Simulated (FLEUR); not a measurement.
# 1 ML V on Ta(001), 1 substrate layers: parallel and opposed starts

A self-consistent run ends on one state, which hangs on the start. Several orders of 1 ML V on Ta(001), 1 substrate layers are started in FLEUR and their energies compared.

Program: FLEUR MaX-R8.1. Level of theory: PBE; all-electron FLAPW film, Dirac cores, scalar-relativistic bands. Results are calculated unless marked as measured.

Most raw output is cut from this account.

## 1. Starting point

The cell holds 2 atoms: 1 Ta and 1 V. Cell: a = 3.303 Å, b = 3.303 Å, c = 15.490 Å, α = 90.0°, β = 90.0°, γ = 90.0°. Pseudomorphic film on a typed substrate lattice, hard-sphere layer spacings, unrelaxed. Vacuum lies along c.

As a file:

```
Ta V
1.0
     3.30256    0.00000    0.00000
     0.00000    3.30256    0.00000
     0.00000    0.00000   15.48987
Ta V
1 1
Direct
  0.00000 0.00000 0.45191
  0.50000 0.50000 0.54809
```

## 2. Run 1 (ferro +)

The parallel start is the test of whether parallel moments hold.

inpgen writes inp.xml from crystal.txt; cutoffs, mixing, functional, smearing and local orbitals are then set in the file. The k list default-1 (kpts.xml, not shown) is a Γ-centred 8×8×1 mesh; where the ranks do not divide the number of points, some are split in two of half the weight.

inp.xml

```
<?xml version="1.0" encoding="UTF-8" standalone="no"?>
<fleurInput fleurInputVersion="0.39">
   <comment>
      TaV
   </comment>
   <calculationSetup>
      <cutoffs Kmax="3.6" Gmax="10.8" GmaxXC="10.8" numbands="0"/>
      <scfLoop itmax="120" minDistance="0.00002" maxIterBroyd="15" imix="Anderson" alpha="0.03" precondParam="0.0" spinf="2.0" sdNocoIR="T"/>
      <coreElectrons ctail="T" frcor="F" kcrel="0" coretail_lmax="0"/>
      <xcFunctional name="pbe" relativisticCorrections="F"/>
      <magnetism jspins="2"/>
      <soc l_soc="F" theta="0.0" phi="0.0" spav="F"/>
      <expertModes spex="0" secvar="F"/>
      <geometryOptimization l_f="F" forcealpha="1.0" forcemix="BFGS" epsdisp="0.00001" epsforce="0.00001"/>
      <ldaU l_linMix="F" mixParam="0.05" spinf="1.0"/>
   </calculationSetup>
   <cell>
      <bzIntegration valenceElectrons="40.0" mode="hist" fermiSmearingEnergy="0.00110248">
         <kPointListSelection listName="default-1"/>
         <xi:include xmlns:xi="http://www.w3.org/2001/XInclude" href="kpts.xml"> </xi:include>
      </bzIntegration>
      <xi:include xmlns:xi="http://www.w3.org/2001/XInclude" href="sym.xml"> </xi:include>
      <filmLattice scale="1.0" dVac="8.6" dTilda="11.1">
         <bravaisMatrixFilm>
            <row-1>    6.2409339100589758     0.0000000000000000</row-1>
            <row-2>    0.0000000000000000     6.2409339100589758</row-2>
         </bravaisMatrixFilm>
         <vacuumEnergyParameters vacuum="1" spinUp="-.25" spinDown="-.25"/>
         <vacuumEnergyParameters vacuum="2" spinUp="-.25" spinDown="-.25"/>
      </filmLattice>
   </cell>
   <atomSpecies>
      <species name="Tantalum (Ta)" element="Ta" atomicNumber="73">
         <mtSphere radius="2.49" gridPoints="823" logIncrement="0.016"/>
         <atomicCutoffs lmax="10" lnonsphr="8"/>
         <electronConfig flipSpins="F">
            <coreConfig>(1s1/2) (2s1/2) (2p1/2) (2p3/2) (3s1/2) (3p1/2) (3p3/2) (4s1/2) (3d3/2) (3d5/2) (4p1/2) (4p3/2) (4d3/2) (4d5/2)</coreConfig>
            <valenceConfig>(5s1/2) (5p1/2) (5p3/2) (6s1/2) (4f5/2) (4f7/2) (5d3/2) (5d5/2)</valenceConfig>
            <stateOccupation state="(5d3/2)" spinUp="0.600000" spinDown="0.600000"/>
            <stateOccupation state="(5d5/2)" spinUp="0.900000" spinDown="0.900000"/>
         </electronConfig>
         <energyParameters s="6" p="6" d="5" f="5"/>
         <lo type="SCLO" l="0" n="5" eDeriv="0"/>
         <lo type="SCLO" l="1" n="5" eDeriv="0"/>
         <lo type="SCLO" l="3" n="4" eDeriv="0"/>
      </species>
      <species name="Vanadium (1.501" element="V" atomicNumber="23">
         <mtSphere radius="2.49" gridPoints="823" logIncrement="0.015"/>
         <atomicCutoffs lmax="10" lnonsphr="8"/>
         <electronConfig flipSpins="F">
            <coreConfig>(1s1/2) (2s1/2) (2p1/2) (2p3/2)</coreConfig>
            <valenceConfig>(3s1/2) (3p1/2) (3p3/2) (4s1/2) (3d3/2) (3d5/2)</valenceConfig>
            <stateOccupation state="(3d3/2)" spinUp="0.6" spinDown="0.6"/>
            <stateOccupation state="(3d5/2)" spinUp="1.6505" spinDown="0.1495"/>
         </electronConfig>
         <energyParameters s="4" p="4" d="3" f="4"/>
         <lo type="SCLO" l="0" n="3" eDeriv="0"/>
         <lo type="SCLO" l="1" n="3" eDeriv="0"/>
      </species>
   </atomSpecies>
   <atomGroups>
      <atomGroup species="Tantalum (Ta)">
         <filmPos label="                   1">.0000000000 .0000000000 -1.4077308190</filmPos>
         <force calculate="T" relaxXYZ="TTT"/>
      </atomGroup>
      <atomGroup species="Vanadium (1.501">
         <filmPos label="                   2">1.000/2.000 1.000/2.000 1.4077308190</filmPos>
         <force calculate="T" relaxXYZ="TTT"/>
      </atomGroup>
   </atomGroups>
   <output dos="F" band="F" slice="F">
      <bandDOS minEnergy="-.5*Htr" maxEnergy="0.5*Htr" sigma="0.015" storeEVData="T"/>
      <plotting iplot="0" polar="F">
         <plot TwoD="T" vec1="  1.0  0.0  0.0" vec2="  0.0  1.0  0.0" vec3="  0.0  0.0  1.0" zero="  0.0  0.0 -0.5" file="plot"/>
      </plotting>
      <moessbauerParams electricFieldGradient="F" isomerShift="F" coreHyperfine="F" valenceHyperfine="F"/>
   </output>
</fleurInput>
```

crystal.txt

```
TaV
&input film=T cartesian=F /
3.30256000000  0.00000000000  0.00000000000
0.00000000000  3.30256000000  0.00000000000
0.00000000000  0.00000000000  1.00000000000
1.8897261246
1.0 1.0 1.0

2
73 0.00000000000  0.00000000000  -1.40773081900
23 0.50000000000  0.50000000000  1.40773081900 : 1.501

&kpt div1=8 div2=8 div3=1 gamma=T /
```

On the command line:

```bash
$ OMP_NUM_THREADS=1 inpgen -f crystal.txt > inpgen.log  # inp.xml is then edited as shown
$ OMP_NUM_THREADS=1 mpirun -n 4 fleur_MPI > fleur.log
```

Wall time 49 s (4 MPI ranks of Intel Xeon 6975P-C (Granite Rapids), shared host); peak memory 0.38 GiB; 3.2 min of CPU time.

This step gave:

- free energy: -451036.8251 eV
- program's band gap on this mesh (in a metal only a level spacing): 0.02981 eV
- magnetization: 1.616 μB
- final state: ferromagnetic, with opposed induced moments
- largest moment: 1.973 μB

After 43 cycles the largest moment stands at 1.97 μB.

## 3. Order 2, typed as antiferro q=(0,1/2,0) +-

Reversing part of the moments tests the sign of the couplings between them.

This order needs a doubled cell of 4 atoms. The mesh is halved along the doubled vector, so that both cells sample the same points. The k list default-1 (kpts.xml, not shown) is a Γ-centred 8×4×1 mesh.

inp.xml, as its differences from that of step 2:

```diff
@@ -17,3 +17,3 @@
    <cell>
-      <bzIntegration valenceElectrons="40.0" mode="hist" fermiSmearingEnergy="0.00110248">
+      <bzIntegration valenceElectrons="80.0" mode="hist" fermiSmearingEnergy="0.00110248">
          <kPointListSelection listName="default-1"/>
@@ -25,3 +25,3 @@
             <row-1>    6.2409339100589758     0.0000000000000000</row-1>
-            <row-2>    0.0000000000000000     6.2409339100589758</row-2>
+            <row-2>    0.0000000000000000    12.4818678201179516</row-2>
          </bravaisMatrixFilm>
@@ -59,2 +59,15 @@
       </species>
+      <species name="Vanadium (-1.501" element="V" atomicNumber="23">
+         <mtSphere radius="2.49" gridPoints="823" logIncrement="0.015"/>
+         <atomicCutoffs lmax="10" lnonsphr="8"/>
+         <electronConfig flipSpins="F">
+            <coreConfig>(1s1/2) (2s1/2) (2p1/2) (2p3/2)</coreConfig>
+            <valenceConfig>(3s1/2) (3p1/2) (3p3/2) (4s1/2) (3d3/2) (3d5/2)</valenceConfig>
+            <stateOccupation state="(3d3/2)" spinUp="0.6" spinDown="0.6"/>
+            <stateOccupation state="(3d5/2)" spinUp="0.1495" spinDown="1.6505"/>
+         </electronConfig>
+         <energyParameters s="4" p="4" d="3" f="4"/>
+         <lo type="SCLO" l="0" n="3" eDeriv="0"/>
+         <lo type="SCLO" l="1" n="3" eDeriv="0"/>
+      </species>
    </atomSpecies>
@@ -63,2 +76,3 @@
          <filmPos label="                   1">.0000000000 .0000000000 -1.4077308190</filmPos>
+         <filmPos label="                   2">.0000000000 1.000/2.000 -1.4077308190</filmPos>
          <force calculate="T" relaxXYZ="TTT"/>
@@ -66,3 +80,7 @@
       <atomGroup species="Vanadium (1.501">
-         <filmPos label="                   2">1.000/2.000 1.000/2.000 1.4077308190</filmPos>
+         <filmPos label="                   3">1.000/2.000 1.000/4.000 1.4077308190</filmPos>
+         <force calculate="T" relaxXYZ="TTT"/>
+      </atomGroup>
+      <atomGroup species="Vanadium (-1.501">
+         <filmPos label="                   4">1.000/2.000 -1.000/4.000 1.4077308190</filmPos>
          <force calculate="T" relaxXYZ="TTT"/>
```

crystal.txt

```
TaV
&input film=T cartesian=F /
3.30256000000  0.00000000000  0.00000000000
0.00000000000  6.60512000000  0.00000000000
0.00000000000  0.00000000000  1.00000000000
1.8897261246
1.0 1.0 1.0

4
73 0.00000000000  0.00000000000  -1.40773081900
73 0.00000000000  0.50000000000  -1.40773081900
23 0.50000000000  0.25000000000  1.40773081900 : 1.501
23 0.50000000000  0.75000000000  1.40773081900 : -1.501

&kpt div1=8 div2=4 div3=1 gamma=T /
```

The job ended after 2.5 min (4 MPI ranks; peak memory 0.78 GiB).

Spin moment in the muffin-tin sphere by atom:

```tsv
atom	spin moment in the muffin-tin sphere (μB)
Ta1	0.00
Ta2	0.00
V3	1.58
V4	-1.58
```

This step gave:

```
free energy                                                       : -902073.4977 eV
program's band gap on this mesh (in a metal only a level spacing) : 0.01695 eV
magnetization                                                     : 0 μB
final state                                                       : antiferromagnetic
```

It lies 76.3 meV a seeded atom over the first start, and its largest moment is 1.58 μB against 1.97 μB.

## 4. Order 3, typed as antiferro q=(1/2,1/2,0) +-

Another pattern of signs weighs the neighbour shells otherwise.

This order needs a doubled cell of 4 atoms. The mesh is halved along the doubled vector, so that both cells sample the same points. The k list default-1 (kpts.xml, not shown) is a Γ-centred 4×8×1 mesh.

inp.xml, as its differences from that of step 3:

```diff
@@ -24,4 +24,4 @@
          <bravaisMatrixFilm>
-            <row-1>    6.2409339100589758     0.0000000000000000</row-1>
-            <row-2>    0.0000000000000000    12.4818678201179516</row-2>
+            <row-1>   12.4818678201179516     0.0000000000000000</row-1>
+            <row-2>    6.2409339100589758     6.2409339100589758</row-2>
          </bravaisMatrixFilm>
@@ -76,3 +76,3 @@
          <filmPos label="                   1">.0000000000 .0000000000 -1.4077308190</filmPos>
-         <filmPos label="                   2">.0000000000 1.000/2.000 -1.4077308190</filmPos>
+         <filmPos label="                   2">1.000/2.000 .0000000000 -1.4077308190</filmPos>
          <force calculate="T" relaxXYZ="TTT"/>
@@ -80,3 +80,3 @@
       <atomGroup species="Vanadium (1.501">
-         <filmPos label="                   3">1.000/2.000 1.000/4.000 1.4077308190</filmPos>
+         <filmPos label="                   3">.0000000000 1.000/2.000 1.4077308190</filmPos>
          <force calculate="T" relaxXYZ="TTT"/>
@@ -84,3 +84,3 @@
       <atomGroup species="Vanadium (-1.501">
-         <filmPos label="                   4">1.000/2.000 -1.000/4.000 1.4077308190</filmPos>
+         <filmPos label="                   4">1.000/2.000 1.000/2.000 1.4077308190</filmPos>
          <force calculate="T" relaxXYZ="TTT"/>
```

crystal.txt

```
TaV
&input film=T cartesian=F /
6.60512000000  0.00000000000  0.00000000000
3.30256000000  3.30256000000  0.00000000000
0.00000000000  0.00000000000  1.00000000000
1.8897261246
1.0 1.0 1.0

4
73 0.00000000000  0.00000000000  -1.40773081900
73 0.50000000000  0.00000000000  -1.40773081900
23 0.00000000000  0.50000000000  1.40773081900 : 1.501
23 0.50000000000  0.50000000000  1.40773081900 : -1.501

&kpt div1=4 div2=8 div3=1 gamma=T /
```

The job ended after 6.2 min (4 MPI ranks; peak memory 0.77 GiB).

Spin moment in the muffin-tin sphere by atom:

```tsv
atom	spin moment in the muffin-tin sphere (μB)
Ta1	0.00
Ta2	0.00
V3	1.59
V4	-1.59
```

This step gave:

- free energy: -902073.4250 eV
- program's band gap on this mesh (in a metal only a level spacing): 0 eV
- magnetization: 0 μB
- final state: antiferromagnetic

It lies 113 meV a seeded atom over the first start, and its largest moment is 1.59 μB against 1.97 μB.

## 5. Order 4, typed as no spin polarisation

A spinless run gives the zero against which the gain from the moments is read.

The k list default-1 (kpts.xml, not shown) is a Γ-centred 8×8×1 mesh.

inp.xml, as its differences from that of step 4:

```diff
@@ -10,3 +10,3 @@
       <xcFunctional name="pbe" relativisticCorrections="F"/>
-      <magnetism jspins="2"/>
+      <magnetism jspins="1"/>
       <soc l_soc="F" theta="0.0" phi="0.0" spav="F"/>
@@ -17,3 +17,3 @@
    <cell>
-      <bzIntegration valenceElectrons="80.0" mode="hist" fermiSmearingEnergy="0.00110248">
+      <bzIntegration valenceElectrons="40.0" mode="hist" fermiSmearingEnergy="0.00110248">
          <kPointListSelection listName="default-1"/>
@@ -24,4 +24,4 @@
          <bravaisMatrixFilm>
-            <row-1>   12.4818678201179516     0.0000000000000000</row-1>
-            <row-2>    6.2409339100589758     6.2409339100589758</row-2>
+            <row-1>    6.2409339100589758     0.0000000000000000</row-1>
+            <row-2>    0.0000000000000000     6.2409339100589758</row-2>
          </bravaisMatrixFilm>
@@ -46,3 +46,3 @@
       </species>
-      <species name="Vanadium (1.501" element="V" atomicNumber="23">
+      <species name="Vanadium (V)" element="V" atomicNumber="23">
          <mtSphere radius="2.49" gridPoints="823" logIncrement="0.015"/>
@@ -52,17 +52,4 @@
             <valenceConfig>(3s1/2) (3p1/2) (3p3/2) (4s1/2) (3d3/2) (3d5/2)</valenceConfig>
-            <stateOccupation state="(3d3/2)" spinUp="0.6" spinDown="0.6"/>
-            <stateOccupation state="(3d5/2)" spinUp="1.6505" spinDown="0.1495"/>
-         </electronConfig>
-         <energyParameters s="4" p="4" d="3" f="4"/>
-         <lo type="SCLO" l="0" n="3" eDeriv="0"/>
-         <lo type="SCLO" l="1" n="3" eDeriv="0"/>
-      </species>
-      <species name="Vanadium (-1.501" element="V" atomicNumber="23">
-         <mtSphere radius="2.49" gridPoints="823" logIncrement="0.015"/>
-         <atomicCutoffs lmax="10" lnonsphr="8"/>
-         <electronConfig flipSpins="F">
-            <coreConfig>(1s1/2) (2s1/2) (2p1/2) (2p3/2)</coreConfig>
-            <valenceConfig>(3s1/2) (3p1/2) (3p3/2) (4s1/2) (3d3/2) (3d5/2)</valenceConfig>
-            <stateOccupation state="(3d3/2)" spinUp="0.6" spinDown="0.6"/>
-            <stateOccupation state="(3d5/2)" spinUp="0.1495" spinDown="1.6505"/>
+            <stateOccupation state="(3d3/2)" spinUp="0.600000" spinDown="0.600000"/>
+            <stateOccupation state="(3d5/2)" spinUp="0.900000" spinDown="0.900000"/>
          </electronConfig>
@@ -76,11 +63,6 @@
          <filmPos label="                   1">.0000000000 .0000000000 -1.4077308190</filmPos>
-         <filmPos label="                   2">1.000/2.000 .0000000000 -1.4077308190</filmPos>
          <force calculate="T" relaxXYZ="TTT"/>
       </atomGroup>
-      <atomGroup species="Vanadium (1.501">
-         <filmPos label="                   3">.0000000000 1.000/2.000 1.4077308190</filmPos>
-         <force calculate="T" relaxXYZ="TTT"/>
-      </atomGroup>
-      <atomGroup species="Vanadium (-1.501">
-         <filmPos label="                   4">1.000/2.000 1.000/2.000 1.4077308190</filmPos>
+      <atomGroup species="Vanadium (V)">
+         <filmPos label="                   2">1.000/2.000 1.000/2.000 1.4077308190</filmPos>
          <force calculate="T" relaxXYZ="TTT"/>
```

crystal.txt

```
TaV
&input film=T cartesian=F /
3.30256000000  0.00000000000  0.00000000000
0.00000000000  3.30256000000  0.00000000000
0.00000000000  0.00000000000  1.00000000000
1.8897261246
1.0 1.0 1.0

2
73 0.00000000000  0.00000000000  -1.40773081900
23 0.50000000000  0.50000000000  1.40773081900

&kpt div1=8 div2=8 div3=1 gamma=T /
```

Run time: 20 s. Hardware: 4 MPI ranks; peak memory 0.31 GiB.

This step gave:

* free energy: -451036.6505 eV
* program's band gap on this mesh (in a metal only a level spacing): 0.02957 eV
* final state: non-magnetic (no spin polarisation)

It lies 175 meV a seeded atom over the first start.

## 6. An attempt with other settings

A slip in the input shows what the program catches and what it lets pass.

inp.xml, as its differences from that of step 2:

```diff
@@ -7,3 +7,3 @@
       <cutoffs Kmax="3.6" Gmax="10.8" GmaxXC="10.8" numbands="0"/>
-      <scfLoop itmax="120" minDistance="0.00002" maxIterBroyd="15" imix="Anderson" alpha="0.03" precondParam="0.0" spinf="2.0" sdNocoIR="T"/>
+      <scfLoop itmax="6" minDistance="0.00002" maxIterBroyd="15" imix="Anderson" alpha="0.03" precondParam="0.0" spinf="2.0" sdNocoIR="T"/>
       <coreElectrons ctail="T" frcor="F" kcrel="0" coretail_lmax="0"/>
```

crystal.txt is that of step 2.

Elapsed: 11 s, on 4 MPI ranks; peak memory 0.35 GiB.

The run stopped without converging, so none of its numbers is a property of the system.

The fault in the input: too few SCF iterations.

After 6 cycles the density distance stands at 4.6 me/bohr³, still falling.

The limit on cycles came before convergence; raising itmax mends this.

## 7. Ranking

Free energies are divided by the number of seeded atoms, so that cells of unlike size compare. Wavevectors q in the names are fractions of the primitive cell's reciprocal vectors.

Orders:

```tsv
start	final state	typed order kept	energy over the lowest (meV a seeded atom)	largest sphere moment (μB)	net moment (μB a primitive cell)	mesh matched	CPU time (s)
ferro +	ferromagnetic, with opposed induced moments	yes	0	1.973	1.616	yes	194.1
antiferro q=(0,1/2,0) +-	antiferromagnetic	yes	76.26	1.584	0	yes	599.4
antiferro q=(1/2,1/2,0) +-	antiferromagnetic	yes	112.6	1.585	0	yes	1489
no spin polarisation	non-magnetic	-	174.6	0	0	yes	81.06
```

## 8. Spin–orbit coupling, moments along z

Spin–orbit coupling ties the spins to the lattice and lets orbital moments form.

A new self-consistent run of the start ferro +, with the moments along z.

inp.xml, as its differences from that of step 2:

```diff
@@ -6,3 +6,3 @@
    <calculationSetup>
-      <cutoffs Kmax="3.6" Gmax="10.8" GmaxXC="10.8" numbands="0"/>
+      <cutoffs Kmax="3.6" Gmax="10.8" GmaxXC="10.8" numbands="80"/>
       <scfLoop itmax="120" minDistance="0.00002" maxIterBroyd="15" imix="Anderson" alpha="0.03" precondParam="0.0" spinf="2.0" sdNocoIR="T"/>
@@ -11,3 +11,3 @@
       <magnetism jspins="2"/>
-      <soc l_soc="F" theta="0.0" phi="0.0" spav="F"/>
+      <soc l_soc="T" theta="0.0" phi="0.0" spav="F"/>
       <expertModes spex="0" secvar="F"/>
```

crystal.txt, as its differences from that of step 2:

```diff
@@ -12,2 +12,3 @@
 
+&soc 0.0000000 0.0000000 /
 &kpt div1=8 div2=8 div3=1 gamma=T /
```

Elapsed: 79 s, on 4 MPI ranks; peak memory 0.47 GiB.

Read from the output:

| Item | Value |
| --- | --- |
| free energy | -451037.4594 eV |
| program's band gap on this mesh (in a metal only a level spacing) | 0 eV |
| magnetization | 1.626 μB |
| final state | ferromagnetic, with opposed induced moments |
| largest moment | 1.975 μB |
| orbital moment along the spin | -0.1158 μB |

Orbital moment in the sphere, along the spin axis by atom:

```tsv
atom	orbital moment in the sphere, along the spin axis (μB)
Ta1	0.050
V2	-0.116
```

## 9. Summary of results

- lowest state found: ferromagnetic (typed ferro +)
- largest site spin moment: 1.97 μB
- next finished state: antiferromagnetic, 76.3 meV a seeded atom higher
- energy gained by spin polarisation: 175 meV a seeded atom
- orbital moment on the atom of largest spin, along its spin (spin–orbit run): -0.116 μB

The lowest state found is ferromagnetic, reached from the start ferro +, with moments up to 1.97 μB. The next finished state costs 76 meV a seeded atom. The orbital moment is antiparallel to the spin, as Hund's third rule has it for a shell under half filled. Only 4 starts were tried; other patterns of signs, canted and longer-period orders were not. With one substrate layer the cell is a free-standing, unrelaxed film and no surface.

[Logs and program files are shortened in this print: banners, set-up blocks, solver, clock and traceback lines can be left out without a mark of their own.]

[Logs are printed without paths, hosts, clocks, repeated set-up lines and the standing remarks that a program may print on its own settings, such as how far it seeks lower states.]

[Hosts, paths, dates, database ids (printed as entryN), source tags and the programs' standing remarks are cut or masked in the printed files.]

[Where a cell is said to come from a database of computed structures, the database is the Materials Project.]
